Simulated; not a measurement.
## Ir(100) + 1 layer Pt(100) / 4.0 Å vacuum / Ir(100): current against voltage

How does Ir(100) + 1 layer Pt(100) / 4.0 Å vacuum / Ir(100) conduct as the bias rises, and where does the voltage fall?

Main program and level: unnamed code; plane-wave DFT, PBE, PAW files; density and current solved under bias between two reservoirs (Landauer), atoms on ideal sites; PAW set soft_1.

## (1) The starting structure

The cell holds 27 atoms: 26 Ir and 1 Pt. Its edges and angles: a = 2.715 Å, b = 2.715 Å, c = 66.056 Å, α = 90.0°, β = 90.0°, γ = 90.0°. It derives from Ir and Pt. Regions: left lead, 14 atoms (13 Ir and 1 Pt); right lead, 13 atoms (13 Ir). Vacuum lies along c.

## (2) The bias sweep

The density is solved on a 7×7 mesh with one point along the slab's normal, since vacuum closes the cell; the transmission takes a finer 16×16 mesh, because tunnelling weighs small parts of the zone. The current is taken at 300 K, and the energy step of 0.036 eV resolves that Fermi function; the density is filled with the wider smearing of 0.1 eV, which the coarser mesh needs. The outer part of each lead acts as a reservoir. Both signs of the bias are run because the two electrodes differ.

input.yaml

```yaml
crystal:
  lattice:
    - [2.7148657757, 0.0, 0.0]
    - [0.0, 2.7148657757, 0.0]
    - [0.0, 0.0, 66.0556358207]
  atoms:
    - { symbol: Ir, position: [0.0, 0.0, 0.1059712758] }
    - { symbol: Ir, position: [0.5, 0.5, 0.1350331412] }
    - { symbol: Ir, position: [0.0, 0.0, 0.1640950067] }
    - { symbol: Ir, position: [0.5, 0.5, 0.1931568721] }
    - { symbol: Ir, position: [0.0, 0.0, 0.2222187375] }
    - { symbol: Ir, position: [0.5, 0.5, 0.251280603] }
    - { symbol: Ir, position: [0.0, 0.0, 0.2803424684] }
    - { symbol: Ir, position: [0.5, 0.5, 0.3094043339] }
    - { symbol: Ir, position: [0.0, 0.0, 0.3384661993] }
    - { symbol: Ir, position: [0.5, 0.5, 0.3675280648] }
    - { symbol: Ir, position: [0.0, 0.0, 0.3965899302] }
    - { symbol: Ir, position: [0.5, 0.5, 0.4256517957] }
    - { symbol: Ir, position: [0.0, 0.0, 0.4547136611] }
    - { symbol: Pt, position: [0.5, 0.5, 0.4847313242] }
    - { symbol: Ir, position: [0.5, 0.5, 0.5452863389] }
    - { symbol: Ir, position: [0.0, 0.0, 0.5743482043] }
    - { symbol: Ir, position: [0.5, 0.5, 0.6034100698] }
    - { symbol: Ir, position: [0.0, 0.0, 0.6324719352] }
    - { symbol: Ir, position: [0.5, 0.5, 0.6615338007] }
    - { symbol: Ir, position: [0.0, 0.0, 0.6905956661] }
    - { symbol: Ir, position: [0.5, 0.5, 0.7196575316] }
    - { symbol: Ir, position: [0.0, 0.0, 0.748719397] }
    - { symbol: Ir, position: [0.5, 0.5, 0.7777812625] }
    - { symbol: Ir, position: [0.0, 0.0, 0.8068431279] }
    - { symbol: Ir, position: [0.5, 0.5, 0.8359049933] }
    - { symbol: Ir, position: [0.0, 0.0, 0.8649668588] }
    - { symbol: Ir, position: [0.5, 0.5, 0.8940287242] }
kpoints:
  mp_grid: { grid: [7, 7, 1] }
hamiltonian:
  xc: pbe
  pseudopotentials: { kind: paw, paw: { folder: soft_1 } }
scf:
  occupations: { method: fermi_dirac, width: 0.1 }
  max_iter: 80
output:
  current_voltage:
    leads: [[5, 7], [19, 21]]
    bias: [0.5, -0.5, 1.0, -1.0]
    kmesh: [16, 16]
    de: 0.036
    electrode_ends: [13, 14]
  write_potential: true
  write_density: true
  volumetric_format: npy
  elf: true
```

The run is started by

```
dft run input.yaml --threads 4 --pin off --max-ram 15360MiB --backend cpu --events-out ev --progress --plain --runs-dir out
```

Numbers of over 12 decimals in the logs are rounded to 6 here.

Output:

```text
Engine: dft, aarch64-unknown-linux-gnu
Pseudopotentials: kind: paw
Pseudopotential: Ir, paw, valence charge 17, recommended cutoff 420 eV (normal), soft_1/Ir.paw
Pseudopotential: Pt, paw, valence charge 18, recommended cutoff 420 eV (normal), soft_1/Pt.paw
Functional definition: PBE
  parameter kappa = 0.804
  parameter beta = 0.066725
  exchange = pbe_x(kappa = kappa, mu = beta*pi^2/3)
  correlation = pbe_c(beta = beta)
Crystal: 27 atoms, lattice volume = 486.863 Å³
Basis set: ecut = 420 eV, 9721 PW (Γ)
Bands: 276, of which v1, the nominal top of the filled ones, is band 230 counted from 1 (229 counted from 0)
Symmetry: 8 space group operations
Space group: P4mm (ITA 99), of the structure as read, at distance tolerance 7.9e-5 Å
k-points: 10 of 49
Non-local potential: Ir, projectors of the file, l = 0: 3, l = 1: 2, l = 2: 2, l = 3: 1
Non-local potential: Pt, projectors of the file, l = 0: 3, l = 1: 2, l = 2: 2, l = 3: 1
PAW form: soft (Blöchl's): semilocal exchange-correlation on the pseudo side does not see the compensation charge
PAW one-centre angular grid: Ir, 590 points (default); XC on 64 Gauss nodes
PAW one-centre angular grid: Pt, 590 points (default); XC on 64 Gauss nodes
Initial density: superposition of atomic densities (neutral atoms: chi_scale 0, normalization atom)
Initial wavefunctions: pseudopotential atomic-orbital guess
Functional: x = pbe(κ = 0.804, μ = 0.219515), c = pbe(β = 0.066725)
SCF iter   1: F=—  HF=-322883.201979 eV  |F-HF|=—  |Δ(HF+E_count)|=         —  Δρ=6.94e-2  dr2=4.56e2  ethr=3.10e-3  ⟨swp⟩=7.0  Hψ=10578  notcnv=0  defer=48
preconditioner: auto → LDOS  [metal: Δε(μ)=0.008 eV  Ē_g=6.851 eV  σ=0.100 eV  W_gap=0.02  n_scr=172 (ndim 8)  ℏωp=26.3 eV  f_vac=0.181  D(μ)=23.59/eV (n_scr^D=218)  β→1.0]
SCF iter   2: F=—  HF=-322881.022943 eV  |F-HF|=—  |Δ(HF+E_count)|=    2.18e0  Δρ=3.70e-2  dr2=7.83e0  ethr=3.10e-3  ⟨swp⟩=3.0  Hψ=6248  notcnv=0  defer=106
SCF iter   3: F=—  HF=-322879.004209 eV  |F-HF|=—  |Δ(HF+E_count)|=    2.02e0  Δρ=1.23e-2  dr2=1.55e0  ethr=1.70e-3  ⟨swp⟩=3.0  Hψ=6580  notcnv=0  defer=105
SCF iter   4: F=—  HF=-322878.626754 eV  |F-HF|=—  |Δ(HF+E_count)|=   3.77e-1  Δρ=3.16e-3  dr2=7.01e-2  ethr=3.37e-4  ⟨swp⟩=2.7  Hψ=4947  notcnv=0  defer=101
SCF iter   5: F=—  HF=-322878.610361 eV  |F-HF|=—  |Δ(HF+E_count)|=   1.64e-2  Δρ=9.69e-4  dr2=1.34e-2  ethr=1.52e-5  ⟨swp⟩=3.4  Hψ=6094  notcnv=0  defer=101
SCF iter   6: F=—  HF=-322878.610334 eV  |F-HF|=—  |Δ(HF+E_count)|=   2.72e-5  Δρ=2.71e-4  dr2=1.48e-3  ethr=2.91e-6  ⟨swp⟩=2.1  Hψ=3857  notcnv=0  defer=101
SCF iter   7: F=—  HF=-322878.610330 eV  |F-HF|=—  |Δ(HF+E_count)|=   4.40e-6  Δρ=9.87e-5  dr2=3.01e-4  ethr=3.23e-7  ⟨swp⟩=2.0  Hψ=3928  notcnv=0  defer=101
SCF iter   8: F=—  HF=-322878.610335 eV  |F-HF|=—  |Δ(HF+E_count)|=   5.01e-6  Δρ=3.55e-5  dr2=4.56e-5  ethr=6.55e-8  ⟨swp⟩=1.8  Hψ=3468  notcnv=0  defer=101
SCF iter   9: F=—  HF=-322878.610860 eV  |F-HF|=—  |Δ(HF+E_count)|=   5.26e-4  Δρ=6.48e-6  dr2=6.35e-7  ethr=9.91e-9  ⟨swp⟩=2.1  Hψ=3725  notcnv=0  defer=101
SCF iter  10: F=-322878.610861 eV  HF=-322878.610861 eV  |F-HF|=9.02e-9  |Δ(HF+E_count)|=   1.32e-7  Δρ=2.42e-6  dr2=6.45e-8  ethr=2.17e-11  ⟨swp⟩=12.7  Hψ=10124  notcnv=0
SCF 1 converged in 10 iterations: F = -322878.610861 eV  dr2 = 6.45e-8
  greatest PAW one-centre occupation: 1.000 electrons in one spin orbital (limit 2), on the Pt atom at site 13 (counted from 0), in its partial waves of l = 0
bias +0 V, iteration  1: dr2 5.19e-2 eV, mean Fermi level 18.9927 eV
bias +0 V, iteration  2: dr2 3.34e-3 eV, mean Fermi level 18.9968 eV
bias +0 V, iteration  3: dr2 3.19e-4 eV, mean Fermi level 18.9954 eV
bias +0 V, iteration  4: dr2 9.68e-6 eV, mean Fermi level 18.9959 eV
bias +0 V, iteration  5: dr2 1.62e-6 eV, mean Fermi level 18.9961 eV
bias +0 V, iteration  6: dr2 9.83e-8 eV, mean Fermi level 18.9962 eV
bias +0.5 V, iteration  1: dr2 5.80e2 eV, mean Fermi level 18.9850 eV
bias +0.5 V, iteration  2: dr2 6.30e1 eV, mean Fermi level 18.9972 eV
bias +0.5 V, iteration  3: dr2 2.44e0 eV, mean Fermi level 18.9934 eV
bias +0.5 V, iteration  4: dr2 7.87e-2 eV, mean Fermi level 18.9951 eV
bias +0.5 V, iteration  5: dr2 8.94e-4 eV, mean Fermi level 18.9951 eV
bias +0.5 V, iteration  6: dr2 1.30e-4 eV, mean Fermi level 18.9953 eV
bias +0.5 V, iteration  7: dr2 3.25e-5 eV, mean Fermi level 18.9950 eV
bias +0.5 V, iteration  8: dr2 1.10e-5 eV, mean Fermi level 18.9951 eV
bias +0.5 V, iteration  9: dr2 4.02e-7 eV, mean Fermi level 18.9951 eV
bias +0.5 V, iteration 10: dr2 5.90e-8 eV, mean Fermi level 18.9950 eV
bias -0.5 V, iteration  1: dr2 5.28e0 eV, mean Fermi level 19.0165 eV
bias -0.5 V, iteration  2: dr2 7.60e-1 eV, mean Fermi level 19.0161 eV
bias -0.5 V, iteration  3: dr2 8.74e-3 eV, mean Fermi level 19.0151 eV
bias -0.5 V, iteration  4: dr2 3.09e-4 eV, mean Fermi level 19.0151 eV
bias -0.5 V, iteration  5: dr2 1.73e-4 eV, mean Fermi level 19.0145 eV
bias -0.5 V, iteration  6: dr2 2.10e-5 eV, mean Fermi level 19.0146 eV
bias -0.5 V, iteration  7: dr2 4.62e-6 eV, mean Fermi level 19.0146 eV
bias -0.5 V, iteration  8: dr2 4.27e-7 eV, mean Fermi level 19.0146 eV
bias -0.5 V, iteration  9: dr2 2.66e-8 eV, mean Fermi level 19.0146 eV
bias +1 V, iteration  1: dr2 2.70e1 eV, mean Fermi level 19.0020 eV
bias +1 V, iteration  2: dr2 3.18e0 eV, mean Fermi level 19.0009 eV
bias +1 V, iteration  3: dr2 1.26e-1 eV, mean Fermi level 19.0001 eV
bias +1 V, iteration  4: dr2 6.24e-3 eV, mean Fermi level 19.0003 eV
bias +1 V, iteration  5: dr2 1.02e-3 eV, mean Fermi level 18.9984 eV
bias +1 V, iteration  6: dr2 1.36e-4 eV, mean Fermi level 18.9988 eV
bias +1 V, iteration  7: dr2 2.30e-5 eV, mean Fermi level 18.9989 eV
bias +1 V, iteration  8: dr2 2.47e-6 eV, mean Fermi level 18.9989 eV
bias +1 V, iteration  9: dr2 1.08e-7 eV, mean Fermi level 18.9989 eV
bias +1 V, iteration 10: dr2 7.18e-8 eV, mean Fermi level 18.9989 eV
bias -1 V, iteration  1: dr2 2.68e1 eV, mean Fermi level 19.0370 eV
bias -1 V, iteration  2: dr2 6.32e0 eV, mean Fermi level 19.0384 eV
bias -1 V, iteration  3: dr2 6.22e-2 eV, mean Fermi level 19.0363 eV
bias -1 V, iteration  4: dr2 5.26e-3 eV, mean Fermi level 19.0367 eV
bias -1 V, iteration  5: dr2 8.07e-4 eV, mean Fermi level 19.0346 eV
bias -1 V, iteration  6: dr2 1.75e-4 eV, mean Fermi level 19.0348 eV
bias -1 V, iteration  7: dr2 4.02e-5 eV, mean Fermi level 19.0348 eV
bias -1 V, iteration  8: dr2 6.70e-6 eV, mean Fermi level 19.0348 eV
bias -1 V, iteration  9: dr2 3.54e-7 eV, mean Fermi level 19.0348 eV
bias -1 V, iteration 10: dr2 1.31e-8 eV, mean Fermi level 19.0348 eV
transmission: 207 of 2070 steps passed
transmission: 414 of 2070 steps passed
[...]
transmission: 2070 of 2070 steps passed
WARN: The output density's exchange-correlation potential varies sharply where the density is thin. Do not read a vacuum level from v_tot or v_xc, or from such a field of the output density. On a cell that repeats whose density bears no net charge and no dipole along the vacuum's axis use v_es (v_loc + v_h of the components); under efield.dipole_correction with no amplitude use v_es + v_field, which holds any externa [...]
SCF converged after 10 iterations
Free energy (F): -322878.610861 eV
Harris-Foulkes:  -322878.610861 eV  (|F-HF|=9.02e-9)
Internal energy: -322877.839807 eV  (E = F + TS)
E sigma→0 (E₀):  -322878.225334 eV
Entropy (-TS):   -0.771054 eV (-28.558 meV/atom)
Fermi energy:    18.992663 eV
--- Per-component energies (eV) ---
  E_band       = -5308.003060
  E_kinetic    = 14636.018731
  E_local      = -857126.135382  (includes V_loc(G=0)·N_el)
  E_nonlocal   = 5142.068166
  E_hartree    = 423297.724435
  E_xc         = -6217.455507
  E_vxc        = -6943.648092  (∫ρ·V_xc dr)
  E_paw        = -250378.422516  (= ΣΔE_a)
  E_vpaw       = -7611.584439  (= ΣTr[D̂ρ^β])
  E_aug_tail   = 0.010159  (compensation charges beyond the density's cutoff)
  E_ewald      = 347768.352107
  E_smearing   = -0.771054  (= −TS)
  E_closure    = 0.000000  (closes the sum)
  Σ components = -322878.610861   (vs F -322878.610861, Δ=0.00e0)
--- Band table (eV; the first three rows and the last of 10) ---
  k-point 0: bands = [... 226 lower, 18.4424, 18.5067, 18.5224, 18.6372, 18.6372, 18.6829, 18.7047, 18.7047, ... 42 higher]
  k-point 1: bands = [... 226 lower, 18.0373, 18.0744, 18.1494, 18.1880, 18.2158, 18.2332, 18.3159, 18.4294, ... 42 higher]
  k-point 2: bands = [... 226 lower, 18.3332, 18.3887, 18.4268, 18.4411, 18.5209, 18.5365, 18.5430, 18.5738, ... 42 higher]
  k-point 9: bands = [... 226 lower, 19.9957, 19.9975, 19.9998, 20.0057, 20.0076, 20.0166, 20.0225, 20.0458, ... 42 higher]
--- Current–voltage curve ---
  leads      : [5, 7] from 7.00 to 30.04 and [19, 21] from 36.02 to 59.06 Å, reservoirs outside 21.66 and 44.40
  electrodes : end at 32.02 and 36.02 Å
  density    : 307 bands, filled at a thermal energy of 1.000e-1 eV; current at 300 K
  bias (V)   current (A)   every other point   every other energy   edges, levels   drop (V)   electrons moved   misfit (meV)   iterations
        +0      0.0000e0            0.0000e0             0.0000e0        0.0000e0     +0.000            0.00e0           29.3   6
      +0.5     1.4511e-5           1.2953e-5            1.4508e-5       2.9314e-8     +0.403           5.14e-3           44.7   10
      -0.5    -1.3285e-5          -1.3800e-5           -1.3301e-5       5.6370e-8     -0.405          -6.02e-3           38.4   9
        +1     2.5422e-5           2.3889e-5            2.5442e-5       3.8510e-8     +0.843           1.30e-2           54.4   10
        -1    -2.3110e-5          -2.3745e-5           -2.3083e-5       3.9424e-8     -0.821          -1.03e-2           72.7   10
  At 0 V the conductance is 2.9256e-5 S, 3.9693e14 S/m².
```

The job ended after 23 min (4 threads of Arm Neoverse V1, shared host; peak memory 3.9 GiB; 75 min of CPU time).

This step gave:

- free energy: -322878.6109 eV
- energy at zero smearing: -322878.2253 eV
- Fermi energy: 18.99 eV
- conductance at 0 V: 3.97e14 S/m²
- conductance at 0 V per cell: 0.3776 G₀
- current at 0.5 V: 1.45e-5 A
- voltage drop at 0.5 V: 0.4031 V
- current at -0.5 V: -1.33e-5 A
- voltage drop at -0.5 V: -0.4052 V
- current at 1 V: 2.54e-5 A
- voltage drop at 1 V: 0.8430 V
- current at -1 V: -2.31e-5 A
- voltage drop at -1 V: -0.8213 V
- cell area: 7.370 Å²
- I/V at the lowest positive bias, per cell: 0.3746 G₀

Cell area 7.370 Å². Current through one cell, I against bias:

| bias (V) | current through one cell, I (μA) |
| --- | --- |
| -1.000 | -23.1 |
| -0.500 | -13.3 |
| 0.000 | 0 |
| 0.500 | 14.5 |
| 1.000 | 25.4 |

Curves for up to five of the biases; the window between the two Fermi levels is ±V/2. Transmission per spin, zone mean against energy, zero at the mean Fermi level; read off at these points:

```
energy (eV)    0 V  0.5 V  -0.5 V    1 V   -1 V
     -0.792      -      -       -  0.313  0.283
     -0.720      -      -       -  0.260  0.282
     -0.648      -      -       -  0.247  0.293
     -0.612      -      -       -  0.239  0.339
     -0.540      -  0.349   0.335  0.340  0.283
     -0.468      -  0.332   0.313  0.309  0.314
     -0.396      -  0.360   0.331  0.317  0.291
     -0.360      -  0.358   0.345  0.317  0.311
     -0.288  0.395  0.397   0.355  0.326  0.287
     -0.252  0.412  0.369   0.341  0.308  0.294
     -0.216  0.408  0.348   0.349  0.321  0.332
     -0.144  0.407  0.394   0.363  0.304  0.352
     -0.108  0.402  0.388   0.348  0.324  0.354
     -0.036  0.367  0.391   0.364  0.328  0.287
      0.000  0.376  0.385   0.367  0.338  0.307
      0.036  0.374  0.366   0.364  0.348  0.289
      0.072  0.403  0.360   0.351  0.355  0.281
      0.108  0.396  0.342   0.343  0.357  0.267
      0.144  0.391  0.362   0.306  0.354  0.294
      0.180  0.396  0.355   0.299  0.358  0.304
      0.216  0.390  0.367   0.323  0.355  0.289
      0.288  0.379  0.393   0.306  0.336  0.273
      0.360      -  0.389   0.297  0.303  0.268
      0.396      -  0.384   0.306  0.304  0.275
      0.468      -  0.357   0.294  0.307  0.303
      0.540      -  0.326   0.289  0.281  0.297
      0.612      -      -       -  0.277  0.278
      0.648      -      -       -  0.281  0.275
      0.720      -      -       -  0.254  0.270
      0.792      -      -       -  0.270  0.266
```

The open channels of the leads at 0 V, zone mean by energy, zero at the Fermi level:

```
energy (eV)  channels left  channels right
     -0.288           1.75            1.75
     -0.252           1.84            1.84
     -0.216           1.86            1.86
     -0.180           1.92            1.92
     -0.144           1.98            1.98
     -0.108           2.02            2.02
     -0.072           2.14            2.14
     -0.036           2.09            2.09
      0.000           2.09            2.09
      0.036           2.14            2.14
      0.072           2.12            2.12
      0.108           2.06            2.06
      0.144           2.03            2.03
      0.180              2               2
      0.216           2.12            2.12
      0.252           2.12            2.12
      0.288           2.09            2.09
```

The Hartree potential energy less that at 0 V, planar mean by z:

```
z (Å)  0.5 V (eV)  -0.5 V (eV)  1 V (eV)  -1 V (eV)
    0    -0.00126       0.0167   0.00765     0.0419
    5       0.226       -0.210     0.460     -0.416
   10       0.247       -0.229     0.499     -0.457
   15       0.232       -0.216     0.474     -0.435
   20       0.206       -0.198     0.429     -0.401
   25       0.173       -0.195     0.373     -0.396
   30       0.143       -0.208     0.302     -0.414
   35      -0.127       0.0987    -0.375      0.135
   40      -0.183        0.152    -0.415      0.316
   45      -0.207        0.215    -0.427      0.438
   50      -0.228        0.249    -0.458      0.508
   55      -0.247        0.266    -0.490      0.537
   60      -0.250        0.269    -0.495      0.543
   65     -0.0505       0.0660   -0.0904      0.140
```

Valence density in the ca plane at fractional y = 0.500, with atoms of Ir and Pt within 0.2 Å of it. It is the smooth field of the valence electrons, not physical close to the nuclei.

Ten even steps from '0' (0 e/Å³) to '9' (11 e/Å³), each cell a mean:
```
00000000000000000000000000000000000000000000
00122100000001210000000022100000000121000000
00365200000014641000000267410000002564100000
01588410000027872000000489620000003786200000
01477300000026762000000378510000003675100000
00133100000012421000000134200000001342000000
00000000000000100000000001000000000010000000
00000000000000000000000000000000000000000000
```
Columns run along c (16.0 Å, from fractional 0.35 to 0.59 of the cell), rows up along a (2.7 Å). Atoms in or near the plane, at fractional coordinates: Ir at (0.37, 0.50), Ir at (0.43, 0.50), Pt at (0.48, 0.50), Ir at (0.55, 0.50).

ELF in the ca plane at fractional y = 0.500, with atoms of Ir and Pt within 0.2 Å of it. It is the smooth field of the valence electrons, not physical close to the nuclei.

Ten even steps from '0' (0.06) to '9' (0.60), each cell a mean:
```
44444344554444443444443334442100245543344544
44577444444446764443334467643100235776443344
35899843223468996432234799863201248999643233
37977963212499799421125899984201369879742123
36988953223489898422235899974201359989742223
44688644333457875433334678753100236887543334
44455344444434543444443345542100234554344444
44455444554444544445543334542100246654444554
```
Columns run along c (16.0 Å, from fractional 0.35 to 0.59 of the cell), rows up along a (2.7 Å). Atoms in or near the plane, at fractional coordinates: Ir at (0.37, 0.50), Ir at (0.43, 0.50), Pt at (0.48, 0.50), Ir at (0.55, 0.50).

Electrostatic potential energy in the ca plane at fractional y = 0.500, with atoms of Ir and Pt within 0.2 Å of it. With pseudopotentials it is smooth inside the atoms' cores, unlike the true potential.

Values in eV, 5 rows by 16 columns, each cell a mean:
```
 16   3  17  18  14   5  18  18  13   7  22  23  14   6  18  18
  1 -42   8  20  -8 -39  14  20 -13 -35  18  23 -12 -35  16  19
 -6 -53   3  21 -17 -50  11  21 -22 -46  16  22 -22 -47  15  19
  7 -27  12  19   1 -24  16  20  -3 -21  20  23  -2 -21  17  19
 18  13  18  17  17  13  18  18  18  15  23  24  18  14  18  18
```
Columns run along c (16.0 Å, from fractional 0.35 to 0.59 of the cell; values clipped at the 3rd and 97th percentile), rows up along a (2.7 Å). Atoms in or near the plane, at fractional coordinates: Ir at (0.37, 0.50), Ir at (0.43, 0.50), Pt at (0.48, 0.50), Ir at (0.55, 0.50).

The biased cycles converged, and the potential of a lead differs from one period to the next by at most 73 meV, more than the few hundredths of an eV wanted.

By hand: at 1 V the transmission averages 0.327 per spin between −V/2 and V/2, so I ≈ G0 T V = 7.748×10⁻⁵ S × 0.327 × 1 V = 2.5e-5 A, against 2.5e-5 A from the program's sum.

## (3) Differences of the sweep

This step: plane-wave DFT, PBE, PAW files; density and current solved under bias between two reservoirs (Landauer), differences of the sweep; PAW set soft_1.

Table of dI/dV by differences by bias:

| bias (V) | dI/dV by differences (G0 a cell) |
| --- | --- |
| -0.750 | 0.254 |
| -0.250 | 0.343 |
| 0.250 | 0.375 |
| 0.750 | 0.282 |

Rectification, by row:

```csv
|V| (V),I(+V) / |I(-V)|
0.5,1.092
1,1.1
```

## (4) Outcome

* conductance at 0 V: 4.0e14 S/m²
* current density at -1 V: -3.14e14 A/m²
* current density at -0.5 V: -1.80e14 A/m²
* current density at 0.5 V: 1.97e14 A/m²
* current density at 1 V: 3.45e14 A/m²
* voltage drop at 1 V: 0.843 V

**Reading.** The junction passes 3.4e14 A/m² at 1 V and has a conductance of 4.0e14 S/m² at 0 V. With 0.38 G0 per surface cell the junction lies between tunnelling and contact. 84.3 % of the bias falls between the cuts in the two leads at 1 V, the rest at the reservoirs. From 0.5 to 1 V in size, I/V changes by a factor of 0.88 on the positive branch (near linear) and 0.87 on the negative one (near linear). At ±1 V the two directions differ by 10 % (0.60 % on the half mesh), too little to show a rectification. The leads' potential fails to repeat by up to 73 meV, more than the few hundredths of an eV wanted. On every other k-point the current differs by up to 11 % (at 0.5 V), so the mesh isn't converged. Spin-orbit coupling is left out, which matters for Ir and Pt. Pt(100) is compressed by 2.1 % in plane to fit Ir(100).

[Logs are printed without paths, hosts, clocks, repeated set-up lines and the standing remarks that a program may print on its own settings, such as how far it seeks lower states.]

[Hosts, paths, dates, database ids (printed as entryN), source tags and the programs' standing remarks are cut or masked in the printed files.]
